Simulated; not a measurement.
# Te on Ta(110), shortbridge start, 2x2 cell: work function, bands and core levels, part 2 of 3

What would XPS and UPS show for Te on Ta(110), shortbridge start, 2x2 cell?

DFT, PBE, plane-wave PAW, default files, scalar-relativistic.

So far, work function, upper face (eV): step 2 (the clean face) 4.79; step 3 (relaxation) 4.66.

## (4) Bands by layer (continued)

The DOS has structure finer than the step of the table below, so its rows give means over 0.5 eV, whole bins alone (the curve runs from -13.0 to 1.93 eV). Peaks (eV: height): total -10.97: 7.08, -2.98: 17.5, -1.38: 29.8; Ta 5d -2.88: 13.6, -1.38: 28.2; Ta 6s -10.97: 0.680, -4.28: 4.25, -3.67: 3.97, -0.17: 2.46; Te 5p -3.08: 1.35, -2.17: 2.41; Ta 6p* -0.07: 1.63, 0.42: 1.36, 1.02: 1.52.

* holds the states left over by the projection beside any projected weight of its own. Table of DOS by E, zero at the Fermi level; means over each step; values in states/eV/cell:

```
E (eV)   total    Ta 5d    Ta 6s    Te 5p   Ta 6p*    Te 5s
 -12.0       0        0        0        0        0        0
 -11.5  0.0742  0.00534  0.00758   4.2e-4   4.7e-4   0.0604
 -11.0    3.80    0.285    0.366   0.0206   0.0249     3.10
 -10.5   0.128  0.00992   0.0118   6.8e-4   8.6e-4    0.105
 -10.0       0        0        0        0        0        0
  -9.5       0        0        0        0        0        0
  -9.0       0        0        0        0        0        0
  -8.5       0        0        0        0        0        0
  -8.0  3.2e-4        0   3.1e-4        0   3.0e-6        0
  -7.5   0.304  0.00196    0.293  0.00113  0.00353  0.00510
  -7.0   0.891   0.0105    0.849  0.00407   0.0154   0.0123
  -6.5    1.10   0.0366     1.02  0.00858   0.0275   0.0132
  -6.0    1.94    0.132     1.69   0.0317   0.0543   0.0338
  -5.5    2.27    0.231     1.88   0.0526   0.0725   0.0292
  -5.0    3.43    0.676     2.49    0.121    0.108   0.0356
  -4.5    5.85     2.16     3.17    0.316    0.150   0.0490
  -4.0    10.5     5.82     3.63    0.742    0.202   0.0656
  -3.5    13.1     8.35     3.17     1.26    0.258   0.0579
  -3.0    16.4     12.4     2.39     1.20    0.330   0.0217
  -2.5    13.3     10.4     1.16     1.40    0.294   0.0120
  -2.0    12.1     9.47    0.551     1.76    0.303   0.0168
  -1.5    22.8     21.2    0.445    0.529    0.538  0.00970
  -1.0    26.0     23.7    0.976    0.493    0.835  0.00959
  -0.5    25.3     21.6     1.99    0.476     1.20   0.0122
   0.0    22.3     18.6     1.98    0.260     1.44   0.0140
   0.5    12.9     10.4     1.04    0.166     1.25  0.00828
   1.0    10.8     8.60    0.669    0.202     1.32  0.00209
   1.5    10.6     9.00    0.628    0.197    0.762  0.00162
```

Sums over each group's atoms; a table of it gives point samples, which can step over narrow peaks. DOS of the group against E, zero at the Fermi level; 7 of 10 lines; values in states/eV:

| E (eV) | other layers: Ta 5d | layer 1: Ta 5d | layer 3: Ta 5d | layer 2: Ta 5d | adsorbate: Te 5p | other layers: Ta 6s | layer 1: Ta 6s |
| --- | --- | --- | --- | --- | --- | --- | --- |
| -12.0 | 0 | 0 | 0 | 0 | 0 | 0 | 0 |
| -11.5 | 0 | 0.00114 | 0 | 1.6e-5 | 9.2e-5 | 0 | 0.00167 |
| -11.0 | 0 | 0.362 | 5.6e-5 | 0.00489 | 0.0265 | 4.1e-6 | 0.464 |
| -10.5 | 0 | 3.2e-4 | 0 | 0 | 2.2e-5 | 0 | 3.7e-4 |
| -10.0 | 0 | 0 | 0 | 0 | 0 | 0 | 0 |
| -9.5 | 0 | 0 | 0 | 0 | 0 | 0 | 0 |
| -9.0 | 0 | 0 | 0 | 0 | 0 | 0 | 0 |
| -8.5 | 0 | 0 | 0 | 0 | 0 | 0 | 0 |
| -8.0 | 0 | 0 | 0 | 0 | 0 | 0 | 0 |
| -7.5 | 2.9e-4 | 6.6e-4 | 2.3e-4 | 2.3e-4 | 8.3e-4 | 0.0326 | 0.0215 |
| -7.0 | 0.00289 | 0.00515 | 0.00136 | 0.00143 | 0.00429 | 0.127 | 0.0964 |
| -6.5 | 0.00911 | 0.0130 | 0.00638 | 0.00650 | 0.00783 | 0.145 | 0.133 |
| -6.0 | 0.0333 | 0.0472 | 0.0255 | 0.0266 | 0.0323 | 0.410 | 0.375 |
| -5.5 | 0.0443 | 0.0644 | 0.0563 | 0.0585 | 0.0518 | 0.445 | 0.456 |
| -5.0 | 0.144 | 0.206 | 0.163 | 0.183 | 0.123 | 0.602 | 0.665 |
| -4.5 | 0.321 | 0.523 | 0.500 | 0.596 | 0.289 | 0.737 | 0.851 |
| -4.0 | 0.773 | 1.47 | 1.63 | 1.89 | 0.698 | 0.814 | 0.916 |
| -3.5 | 1.39 | 2.12 | 2.34 | 2.15 | 1.28 | 0.938 | 0.766 |
| -3.0 | 2.92 | 2.56 | 3.90 | 3.45 | 1.22 | 0.876 | 0.401 |
| -2.5 | 2.23 | 2.97 | 2.63 | 2.40 | 1.35 | 0.403 | 0.324 |
| -2.0 | 1.94 | 2.99 | 1.70 | 2.54 | 1.79 | 0.180 | 0.202 |
| -1.5 | 5.23 | 4.84 | 6.39 | 6.16 | 0.417 | 0.189 | 0.127 |
| -1.0 | 6.52 | 5.69 | 5.83 | 5.69 | 0.505 | 0.307 | 0.251 |
| -0.5 | 7.21 | 5.07 | 4.46 | 4.67 | 0.505 | 0.803 | 0.453 |
| 0.0 | 5.42 | 5.33 | 3.91 | 3.83 | 0.254 | 0.755 | 0.590 |
| 0.5 | 3.43 | 2.50 | 2.06 | 1.96 | 0.159 | 0.486 | 0.266 |
| 1.0 | 2.43 | 2.89 | 1.71 | 1.72 | 0.213 | 0.280 | 0.212 |
| 1.5 | 3.18 | 2.62 | 1.64 | 1.61 | 0.203 | 0.221 | 0.211 |

This run's widths, added to any smearing of the DOS itself: Gaussian 0.1 eV, Lorentzian 0.2 eV. The intensity by binding energy, zero at the Fermi level; values in % of the maximum within 13 eV:

| binding energy (eV) | 21.2 eV | 40.8 eV | 250 eV | 1486.7 eV | 5414.7 eV |
| --- | --- | --- | --- | --- | --- |
| -1.0 | 2.15 | 2.17 | 2.30 | 2.17 | 2.22 |
| -0.5 | 4.97 | 5.04 | 5.24 | 5.03 | 5.14 |
| 0.0 | 43.2 | 44.2 | 44.9 | 43.6 | 44.6 |
| 0.5 | 84.0 | 83.9 | 87.2 | 85.3 | 87.2 |
| 1.0 | 94.3 | 95.0 | 95.8 | 94.6 | 95.1 |
| 1.5 | 86.9 | 87.3 | 88.3 | 86.8 | 86.7 |
| 2.0 | 47.8 | 50.0 | 61.7 | 48.2 | 49.2 |
| 2.5 | 47.6 | 49.0 | 60.2 | 48.5 | 50.1 |
| 3.0 | 52.1 | 51.6 | 65.3 | 54.4 | 57.3 |
| 3.5 | 37.6 | 38.5 | 54.0 | 40.1 | 43.8 |
| 4.0 | 26.7 | 27.7 | 40.5 | 29.2 | 33.1 |
| 4.5 | 11.4 | 11.9 | 21.6 | 13.8 | 17.3 |
| 5.0 | 4.77 | 4.98 | 12.3 | 6.78 | 9.72 |
| 5.5 | 2.19 | 2.30 | 7.60 | 3.73 | 5.96 |
| 6.0 | 1.37 | 1.45 | 5.99 | 2.71 | 4.66 |
| 6.5 | 0.750 | 0.797 | 3.57 | 1.61 | 2.86 |
| 7.0 | 0.496 | 0.530 | 2.76 | 1.19 | 2.20 |
| 7.5 | 0.351 | 0.368 | 1.30 | 0.628 | 1.02 |
| 8.0 | 0.273 | 0.284 | 0.585 | 0.346 | 0.439 |
| 8.5 | 0.229 | 0.239 | 0.514 | 0.289 | 0.358 |
| 9.0 | 0.197 | 0.210 | 0.545 | 0.267 | 0.338 |
| 9.5 | 0.177 | 0.196 | 0.716 | 0.282 | 0.379 |
| 10.0 | 0.175 | 0.215 | 1.33 | 0.396 | 0.589 |
| 10.5 | 0.289 | 0.476 | 5.75 | 1.33 | 2.21 |
| 11.0 | 1.86 | 3.85 | 60.2 | 13.0 | 22.3 |
| 11.5 | - | 0.388 | 4.78 | 1.10 | 1.83 |
| 12.0 | - | 0.156 | 1.17 | 0.320 | 0.491 |
| 12.5 | - | 0.111 | 0.568 | 0.184 | 0.264 |

Maxima picked by a test of local sharpness, so broad peaks and shoulders can be missing; peaks within 0.45 eV of a curve's cut are left out. Valence peaks, by row:

```
photon energy (eV)  binding energy (eV)  height (% of the maximum within 13 eV)  main shell  its share (%)
              21.2                  2.9                                   53.27       Ta 5d          95.76
              21.2                 2.15                                   48.68       Ta 5d          92.71
              21.2                  1.3                                     100       Ta 5d          98.94
              40.8                   11                                   4.009       Ta 5d           60.2
              40.8                  2.9                                   52.69       Ta 5d          96.72
              40.8                 2.15                                    51.3       Ta 5d          94.81
              40.8                  1.3                                     100       Ta 5d           99.2
               250                   11                                   62.89       Te 5s          94.87
               250                 2.95                                   65.64       Ta 5d          72.27
               250                 2.15                                   65.32       Ta 5d           65.4
               250                  1.3                                     100       Ta 5d          92.53
              1487                   11                                   13.52       Te 5s          85.82
              1487                  2.9                                   55.37       Ta 5d           91.2
              1487                 2.15                                   49.16       Ta 5d          88.19
              1487                  1.3                                     100       Ta 5d          97.93
              5415                   11                                   23.26       Te 5s           90.3
              5415                 2.95                                   58.06       Ta 5d          85.24
              5415                 2.15                                   50.42       Ta 5d          83.67
              5415                  1.3                                     100       Ta 5d          96.57
```

The planar mean, electrostatic potential oscillates, so the rows of the table below give means over windows of 1 Å about each position, cut where the curve ends. Its maxima inside the range that stand out by 2 % of the span (Å: eV): 8.6: -1.35, 11.0: -1.34, 13.4: -1.88, 16.6: 2.97. Its minima: 7.4: -19.5, 9.8: -19.5, 12.2: -19.4, 14.4: -19.6, 17.2: 1.92.

From the Fermi level. Planar mean, electrostatic potential against z; means over each step:

```
z (Å)  planar mean, electrostatic potential (eV)
    0                                       4.77
    1                                       4.82
    2                                       4.84
    3                                       4.84
    4                                       4.82
    5                                       4.57
    6                                       2.14
    7                                      -11.7
    8                                      -11.5
    9                                      -5.87
   10                                      -15.8
   11                                      -3.77
   12                                      -15.6
   13                                      -6.26
   14                                      -12.2
   15                                      -11.2
   16                                      0.529
   17                                       2.43
   18                                       4.04
   19                                       4.63
   20                                       4.66
   21                                       4.66
   22                                       4.66
   23                                       4.68
```

Shapes are the site's partial DOS without matrix elements, which overweights lines from ligand s bands. Intensity, Ta L-beta5 against emission energy less the core level's binding energy, zero at the Fermi level; read off at these points:

emission energy less the core level's binding energy (eV), intensity, Ta L-beta5 (% of the unpolarised maximum) and a bar:
```
    -12.5        6.3 
    -12.0        6.9 
    -11.5        7.6 
    -11.0        8.4 #
    -10.5        9.3 #
    -10.0       10.4 #
     -9.5       11.7 ##
     -9.0       13.2 ##
     -8.5       15.1 ###
     -8.0       17.4 ####
     -7.5       20.2 ####
     -7.0       23.7 ######
     -6.5       28.1 #######
     -6.0       33.5 #########
     -5.5       40.1 ###########
     -5.0       47.9 #############
     -4.5       56.8 ################
     -4.0       66.3 ###################
     -3.5       75.9 ######################
     -3.0       84.8 #########################
     -2.5       92.3 ############################
     -2.0       97.7 #############################
     -1.5      100.0 ##############################
     -1.0       98.2 #############################
     -0.5       92.2 ############################
      0.0       82.6 ########################
      0.5       71.2 #####################
      1.0       59.7 #################
```

Window up to 1.9 eV. Shell moments, by row:

```
element  shell  occupied states an atom  centre of occupied part (eV)  rms width of occupied part (eV)  centre up to the window's top (eV)  rms width up to the window's top (eV)
     Te     5s                    1.829                        -10.24                              2.2                              -10.19                                  2.328
     Te     5p                    4.283                        -2.612                            1.209                              -2.318                                  1.531
     Ta     6s                   0.8518                        -3.877                            2.025                              -3.362                                  2.411
     Ta    6p*                   0.1629                        -1.697                            1.683                             -0.5439                                   1.82
     Ta     5d                    3.972                        -1.731                            1.296                              -1.102                                  1.618
```

Shapes are the site's partial DOS without matrix elements, which overweights lines from ligand s bands. Emission peaks, by row:

```
      line  energy (eV)  height (%)
Ta L-beta5        -1.45         100
```

Recipe: projected DOS times atomic cross section and asymmetry factor (unpolarised light, 54.7° from the beam), occupied states only, Fermi edge at 300 K, a Lorentzian width of 0.2 eV growing by 0 eV per eV of binding energy, and a resolution of 0.1 eV. Each atom is damped by exp[−depth/(λ cos θ)], θ = 0° from the normal, λ from the universal curve. The files freeze Ta 4f, so the spectra stop above those lines. Curves are cut 10 eV under the photon energy, above any shell that the free atom's threshold puts out of reach, or at the lower edge of the window: 11.2 eV at 21.2 eV, 13 eV at 40.8 eV, 13 eV at 250 eV, 13 eV at 1486.7 eV and 13 eV at 5414.7 eV. A star in tables and legends marks shells that hold the states left over by the projection (1.8 % of the filled ones), a stand-in for orbitals that the files don't project on. Matrix elements of the solid and inelastic losses aren't modelled, nor non-dipole terms, which matter above 3 keV.

How the area divides among the shells (%):

| shell | 21.2 eV | 40.8 eV | 250 eV | 1486.7 eV | 5414.7 eV |
| --- | --- | --- | --- | --- | --- |
| Te 5s | 0.0 | 0.3 | 9.5 | 2.3 | 3.9 |
| Te 5p | 2.9 | 2.1 | 12.9 | 4.0 | 4.8 |
| Ta 6s | 0.1 | 0.2 | 8.3 | 3.5 | 8.1 |
| Ta 5d | 96.8 | 97.3 | 68.9 | 89.9 | 82.7 |

Regions along c: top from 13.6 to 20.6 Å, middle from 10.4 to 13.6 Å, bottom from 3.5 to 10.4 Å.

The largest force component on a free atom is 0.051 eV/Å, a little over the usual target of 0.03 eV/Å. At the Fermi level the DOS is 22.21 states/eV a cell, and on the broadened curves Ta 5d holds 83 % of the total there.

## (5) With spin–orbit coupling

This step: DFT, PBE, plane-wave PAW, default files, with spin-orbit coupling.

Spin–orbit coupling splits and shifts levels of heavy atoms, so the bands are solved again with spinors.

input.yaml reads:

```yaml
crystal:
  lattice:
    - [6.62, 0.0, 0.0]
    - [3.31, 4.6810468915, 0.0]
    - [0.0, 0.0, 24.0715703372]
  atoms:
    - { symbol: Te, position: [0.2500194564, -0.0001352662, 0.689508242] }
    - { symbol: Ta, position: [-0.0248517772, 0.0014426157, 0.6015029727] }
    - { symbol: Ta, position: [0.5244278713, -0.0008539026, 0.6014850523] }
    - { symbol: Ta, position: [0.0083540196, 0.4878575956, 0.5998966138] }
    - { symbol: Ta, position: [0.4915695152, 0.5122307947, 0.5998691507] }
    - { symbol: Ta, position: [0.7500306226, 0.5000279872, 0.5058123534] }
    - { symbol: Ta, position: [0.2499312199, 0.5000076759, 0.5054688534] }
    - { symbol: Ta, position: [0.7499185596, 0.0001040307, 0.5035208997] }
    - { symbol: Ta, position: [0.2499324421, 9.09473e-05, 0.5077674262] }
    - { symbol: Ta, position: [0.0, 0.0, 0.408802721] }
    - { symbol: Ta, position: [0.5, 0.0, 0.408802721] }
    - { symbol: Ta, position: [0.0, 0.5, 0.408802721] }
    - { symbol: Ta, position: [0.5, 0.5, 0.408802721] }
    - { symbol: Ta, position: [0.75, 0.5, 0.311570865] }
    - { symbol: Ta, position: [0.25, 0.5, 0.311570865] }
    - { symbol: Ta, position: [0.75, 0.0, 0.311570865] }
    - { symbol: Ta, position: [0.25, 0.0, 0.311570865] }
kpoints:
  mp_grid: { grid: [8, 8, 1] }
  band_path:
    path:
      - [[0.5, 0.0, 0.0], [0.0, 0.0, 0.0], [0.0, 0.5, 0.0]]
      - [[0.5, 0.5, 0.0], [0.0, 0.0, 0.0], [0.5, -0.5, 0.0]]
    npoints: 15
scf:
  occupations: { method: fermi_dirac, width: 0.05 }
  n_extra_bands: 42
hamiltonian:
  xc: pbe
  pseudopotentials: { kind: paw_fr }
output:
  forces: true
  write_potential: true
  volumetric_format: []
  fatbands: true
efield:
  axis: 3
  dipole_correction: true
magnetization:
  noncollinear: true
  spin_orbit: true
```

Run with:

```console
$ dft run input.yaml --threads 8 --pin off --max-ram 20480MiB --backend cpu --events-out ev --progress --plain --runs-dir out
```

Run time: 39 min. Hardware: 8 threads of Arm Neoverse V1, shared host; peak memory 16 GiB.

The run was cut off at the time limit after its SCF cycle had converged; no result of it is taken.

## (6) Core levels by total-energy differences

This step: DFT, PBE, plane-wave PAW, default files, scalar-relativistic.

XPS shifts tell sites apart. Each chosen atom gets a core hole in a self-consistent pass of its own.

input.yaml reads:

```yaml
crystal:
  lattice:
    - [6.62, 0.0, 0.0]
    - [3.31, 4.6810468915, 0.0]
    - [0.0, 0.0, 24.0715703372]
  atoms:
    - { symbol: Te_h, position: [0.2500194564, -0.0001352662, 0.689508242] }
    - { symbol: Ta, position: [-0.0248517772, 0.0014426157, 0.6015029727] }
    - { symbol: Ta, position: [0.5244278713, -0.0008539026, 0.6014850523] }
    - { symbol: Ta_h, position: [0.0083540196, 0.4878575956, 0.5998966138] }
    - { symbol: Ta_h, position: [0.4915695152, 0.5122307947, 0.5998691507] }
    - { symbol: Ta, position: [0.7500306226, 0.5000279872, 0.5058123534] }
    - { symbol: Ta, position: [0.2499312199, 0.5000076759, 0.5054688534] }
    - { symbol: Ta, position: [0.7499185596, 0.0001040307, 0.5035208997] }
    - { symbol: Ta, position: [0.2499324421, 9.09473e-05, 0.5077674262] }
    - { symbol: Ta_h, position: [0.0, 0.0, 0.408802721] }
    - { symbol: Ta, position: [0.5, 0.0, 0.408802721] }
    - { symbol: Ta, position: [0.0, 0.5, 0.408802721] }
    - { symbol: Ta, position: [0.5, 0.5, 0.408802721] }
    - { symbol: Ta, position: [0.75, 0.5, 0.311570865] }
    - { symbol: Ta, position: [0.25, 0.5, 0.311570865] }
    - { symbol: Ta, position: [0.75, 0.0, 0.311570865] }
    - { symbol: Ta, position: [0.25, 0.0, 0.311570865] }
kpoints:
  mp_grid: { grid: [8, 8, 1] }
scf:
  occupations: { method: fermi_dirac, width: 0.05 }
  n_extra_bands: 14
hamiltonian:
  xc: pbe
  pseudopotentials: { kind: paw }
output:
  forces: true
  write_potential: true
  volumetric_format: []
  core_levels:
    shells: { Te_h: "3d", Ta_h: "4f" }
    counted_from: fermi_level
    add_spin: false
efield:
  axis: 3
  dipole_correction: true
```

It took 7.4 min on 8 threads; peak memory 5 GiB.

Each level is the free energy with the hole less that without it. The electron goes to the Fermi level, so the difference is a binding energy from E_F. The hole's nearest image is 5.7 Å away, and the holes carry no spin, so absolute levels are rough.

| atom | region | shell | level (eV) | shift (eV) | potential at nucleus, shift (V) | j lines (eV) | doubts |
| --- | --- | --- | --- | --- | --- | --- | --- |
| Te1 | adsorbate | 3d | 572.12 | - | +0.00 | 578.33 / 567.98 | - |
| Ta4 | layer 1 | 4f | 23.01 | +0.30 | +0.57 | 24.09 / 22.20 | dataset error 0.25 eV |
| Ta5 | layer 1 | 4f | 23.01 | +0.30 | +0.56 | 24.09 / 22.20 | dataset error 0.25 eV |
| Ta10 | layer 3 | 4f | 22.71 | +0.00 | +0.00 | 23.79 / 21.90 | dataset error 0.25 eV |

Levels of p, d and f shells are means over their two j lines, weighted by degeneracy; the splitting comes from the atom's own solve. Shifts count from the last listed atom of each element. A higher potential at the nucleus binds core electrons more tightly, so that column is a rough initial-state shift.

The Ta 4f lines of the listed atoms alone (other atoms of the cell aren't counted), as Gaussians 0.8 eV wide, no depth weighting. Table of intensity by Ta 4f level; read off at these points:

Ta 4f level (eV), intensity (%) and a bar:
```
    20.40          0 
    20.60          0 
    20.80          0 
    21.00          1 
    21.20          5 ##
    21.40         17 #####
    21.60         40 ############
    21.80         71 #####################
    22.00         96 #############################
    22.11        100 ##############################
    22.20         97 #############################
    22.40         73 ######################
    22.60         41 ############
    22.80         17 #####
    23.00          7 ##
    23.20          9 ###
    23.40         21 ######
    23.60         43 #############
    23.80         65 ####################
    24.00         75 ######################
    24.20         65 ###################
    24.40         41 ############
    24.60         19 ######
    24.80          6 ##
    25.00          2 
    25.20          0 
    25.40          0
```

[end of part 2 of 3]

[Logs are printed without paths, hosts, clocks, repeated set-up lines and the standing remarks that a program may print on its own settings, such as how far it seeks lower states.]

[Hosts, paths, dates, database ids (printed as entryN), source tags and the programs' standing remarks are cut or masked in the printed files.]

[Maps of the electrostatic potential energy from the program leave out the sawtooth potential of an applied field or a dipole correction, so their vacuum need not be flat; work functions include it.]
